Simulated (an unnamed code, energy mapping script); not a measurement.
# ScNiO2 in the infinite layer structure: exchange couplings from total energies, part 2 of 2

Wanted: the magnetic order of ScNiO2 in the infinite layer structure, its couplings and an estimate of its ordering temperature, by PBE+U (-3 eV).

PBE with U = -3 eV on Ni d, ortho-atomic projectors; plane waves, U on orthogonalised atomic orbitals unless named otherwise, collinear spin, no spin–orbit coupling.

So far. Step 2 (Run 1 (parallel; cell A, 8 atoms)): The run ends non-magnetic, not as typed: a moment turned or collapsed in the SCF or in the program's search for a lower state. Step 3 (Run 2 (parallel; cell B, 8 atoms)): The run ends non-magnetic, not as typed: a moment turned or collapsed in the SCF or in the program's search for a lower state.

## (4) Parallel start in cell C (8 atoms)

The parallel order again, as the reference for this cell.

This run holds the same structure in another cell (a 2.882 → 4.794 Å, b 3.831 → 4.794 Å, c 7.661 → 4.794 Å, α 90.0 → 106.1°, β 90.0 → 111.2°, γ 90.0 → 111.2°).

The input, input.yaml:

```yaml
crystal:
  lattice:
    - [3.830613561, 0.0, 2.882333349]
    - [0.0, -3.830613561, -2.882333349]
    - [0.0, 3.830613561, -2.882333349]
  atoms:
    - { symbol: Sc, position: [0.5, 0.25, 0.75] }
    - { symbol: Sc, position: [0.5, 0.75, 0.25] }
    - { symbol: Ni, position: [0.0, 0.5, 0.5], spin: 2.0 }
    - { symbol: Ni, position: [0.0, 0.0, 0.0], spin: 2.0 }
    - { symbol: O, position: [0.5, 0.75, 0.75] }
    - { symbol: O, position: [0.5, 0.25, 0.25] }
    - { symbol: O, position: [0.0, 0.25, 0.75] }
    - { symbol: O, position: [0.0, 0.75, 0.25] }
magnetization:
  spin_polarized: true
kpoints:
  mp_grid: { grid: [10, 10, 10] }
hamiltonian:
  xc: pbe
  hubbard:
    sites: [{ species: Ni, l: d, u_eff: -3.0 }]
    projectors: ortho-atomic
scf:
  occupations: { method: fermi_dirac, width: 0.05 }
  max_iter: 50
output:
  eigenvalues: true
```

The run is started by

```console
$ dft run input.yaml --threads 4 --pin off --max-ram 8192MiB --backend cpu --events-out ev --progress --plain --runs-dir out
```

Numbers of over 12 decimals in the logs are rounded to 6 here.

Log:

```text
[...]
Crystal: 8 atoms, lattice volume = 84.588 Å³
Basis set: ecut = 420 eV, 1625 PW (Γ)
Bands: 52, of which v1, the nominal top of the filled ones, is band 41 counted from 1 (40 counted from 0)
Symmetry: 32 space group operations
[...]
k-points: 102 of 1000
[...]
Starting moments: Σ|m| = 4 μB on 2 of 8 sites
[...]
k-point 1 ↑: bands = [... 37 lower, 13.2058, 13.3571, 13.6873, 13.7785, 13.8649, 14.2514, 15.5367, 15.5687, ... 7 higher]
  k-point 2 ↑: bands = [... 37 lower, 13.2782, 13.6278, 13.6831, 13.7395, 13.7895, 14.7355, 15.6978, 15.7462, ... 7 higher]
  k-point 101 ↓: bands = [... 37 lower, 13.3796, 13.5972, 13.9871, 13.9871, 14.9658, 15.8357, 16.1313, 16.4926, ... 7 higher]
Occupation matrices written to <dir>
[key lines of the parts left out:]
SCF converged after 22 iterations
Magnetization: -0.0000 μB (41.0000 up, 41.0000 down)
Free energy (F): -18229.030312 eV
Fermi energy:    14.040451 eV
```

The job ended after 29 s (4 threads of Arm Neoverse V2, shared host; peak memory 1.1 GiB).

The run ends non-magnetic, not as typed: a moment turned or collapsed in the SCF or in the program's search for a lower state.

## (5) Run 4 (parallel; cell D, 8 atoms)

The parallel order again, as the reference for this cell.

This run holds the same structure in another cell (a 4.794 → 2.882 Å, b 4.794 → 5.417 Å, c 4.794 → 5.417 Å, α 106.1 → 90.0°, β 111.2 → 90.0°, γ 111.2 → 90.0°).

input.yaml, the sections that differ from step 4:

```yaml
crystal:
  lattice:
    - [0.0, 0.0, -2.882333349]
    - [3.830613561, 3.830613561, 0.0]
    - [3.830613561, -3.830613561, 0.0]
  atoms:
    - { symbol: Sc, position: [0.5, 0.5, 0.0] }
    - { symbol: Sc, position: [0.5, 0.0, 0.5] }
    - { symbol: Ni, position: [0.0, 0.0, 0.0], spin: 2.0 }
    - { symbol: Ni, position: [0.0, 0.5, 0.5], spin: 2.0 }
    - { symbol: O, position: [0.0, 0.25, 0.25] }
    - { symbol: O, position: [0.0, 0.75, 0.75] }
    - { symbol: O, position: [0.0, 0.25, 0.75] }
    - { symbol: O, position: [0.0, 0.75, 0.25] }
kpoints:
  mp_grid: { grid: [12, 7, 7] }
# magnetization, hamiltonian, scf, output: as in step 4
```

Log:

```text
[...]
Crystal: 8 atoms, lattice volume = 84.588 Å³
Basis set: ecut = 420 eV, 1645 PW (Γ)
Bands: 52, of which v1, the nominal top of the filled ones, is band 41 counted from 1 (40 counted from 0)
Symmetry: 32 space group operations
[...]
k-points: 70 of 588
[...]
Starting moments: Σ|m| = 4 μB on 2 of 8 sites
[...]
k-point 1 ↑: bands = [... 37 lower, 13.2630, 13.3369, 13.3455, 13.9486, 13.9699, 14.8767, 15.8922, 15.9221, ... 7 higher]
  k-point 2 ↑: bands = [... 37 lower, 13.4364, 13.4434, 13.5812, 13.8286, 13.9018, 14.6248, 15.4169, 15.8866, ... 7 higher]
  k-point 69 ↓: bands = [... 37 lower, 13.4888, 13.5319, 13.5574, 14.4375, 14.5081, 15.7487, 15.9026, 15.9800, ... 7 higher]
Occupation matrices written to <dir>
[key lines of the parts left out:]
SCF converged after 24 iterations
Magnetization: -0.0000 μB (41.0000 up, 41.0000 down)
Free energy (F): -18229.025613 eV
Fermi energy:    14.052400 eV
```

The job ended after 21 s (4 threads; peak memory 0.86 GiB).

The run ends non-magnetic, not as typed: a moment turned or collapsed in the SCF or in the program's search for a lower state.

## (6) Order 5: parallel, cell E of 8 atoms

The parallel order again, as the reference for this cell.

This run holds the same structure in another cell (a 2.882 → 3.831 Å, b 5.417 → 4.794 Å, c 5.417 → 4.794 Å, α 90.0 → 106.1°).

input.yaml, the sections that differ from step 5:

```yaml
crystal:
  lattice:
    - [3.830613561, 0.0, 0.0]
    - [0.0, 3.830613561, 2.882333349]
    - [0.0, -3.830613561, 2.882333349]
  atoms:
    - { symbol: Sc, position: [0.5, 0.5, 0.0] }
    - { symbol: Sc, position: [0.5, 0.0, 0.5] }
    - { symbol: Ni, position: [0.0, 0.0, 0.0], spin: 2.0 }
    - { symbol: Ni, position: [0.0, 0.5, 0.5], spin: 2.0 }
    - { symbol: O, position: [0.5, 0.0, 0.0] }
    - { symbol: O, position: [0.5, 0.5, 0.5] }
    - { symbol: O, position: [0.0, 0.25, 0.75] }
    - { symbol: O, position: [0.0, 0.75, 0.25] }
kpoints:
  mp_grid: { grid: [10, 8, 8] }
# magnetization, hamiltonian, scf, output: as in step 5
```

Log:

```text
[...]
Crystal: 8 atoms, lattice volume = 84.588 Å³
Basis set: ecut = 420 eV, 1637 PW (Γ)
Bands: 52, of which v1, the nominal top of the filled ones, is band 41 counted from 1 (40 counted from 0)
Symmetry: 16 space group operations
[...]
k-points: 126 of 640
[...]
Starting moments: Σ|m| = 4 μB on 2 of 8 sites
[...]
k-point 1 ↑: bands = [... 37 lower, 13.2001, 13.3201, 13.3834, 13.4935, 13.5147, 14.3128, 15.9055, 15.9297, ... 7 higher]
  k-point 2 ↑: bands = [... 37 lower, 13.1925, 13.2568, 13.4132, 13.4379, 13.7904, 14.0054, 15.8970, 15.9512, ... 7 higher]
  k-point 125 ↓: bands = [... 37 lower, 13.5456, 13.9858, 13.9873, 14.4724, 14.9651, 15.9174, 15.9833, 16.1363, ... 7 higher]
Occupation matrices written to <dir>
[key lines of the parts left out:]
SCF converged after 22 iterations
Magnetization: -0.0000 μB (41.0000 up, 41.0000 down)
Free energy (F): -18229.032511 eV
Fermi energy:    14.038096 eV
```

Run time: 37 s. Hardware: 4 threads; peak memory 1.2 GiB; 2.4 min of CPU time.

The run ends non-magnetic, not as typed: a moment turned or collapsed in the SCF or in the program's search for a lower state.

## (7) The fit

Each energy difference is a sum of couplings weighted by the pairs that the order reverses. A few near shells are fitted to the differences by least squares. Energies are those extrapolated to zero occupation width, not the free energies F.

Energies from the parallel order of the same cell:

```
                                         order  atoms  energy (meV a magnetic atom)  moments (μB)  moments kept as typed
parallel in cell A (typed; ended non-magnetic)      8                             -          0.00                     no
parallel in cell B (typed; ended non-magnetic)      8                             -          0.00                     no
parallel in cell C (typed; ended non-magnetic)      8                             -          0.00                     no
parallel in cell D (typed; ended non-magnetic)      8                             -          0.00                     no
parallel in cell E (typed; ended non-magnetic)      8                             -          0.00                     no
```

No pair of orders in one cell converged with its signs kept, so no coupling can be fitted.

## (8) What came out

| Item | Value |
| --- | --- |
| couplings | not obtained |

Only parallel starts were run, since none kept its moments as typed; they end non-magnetic. The fault in the inputs: a negative U.

[Logs and program files are shortened in this print: banners, set-up blocks, solver, clock and traceback lines can be left out without a mark of their own.]

[Logs are printed without paths, hosts, clocks, repeated set-up lines and the standing remarks that a program may print on its own settings, such as how far it seeks lower states.]

[Hosts, paths, dates, database ids (printed as entryN), source tags and the programs' standing remarks are cut or masked in the printed files.]

[Where a cell is said to come from a database of computed structures, the database is the Materials Project.]
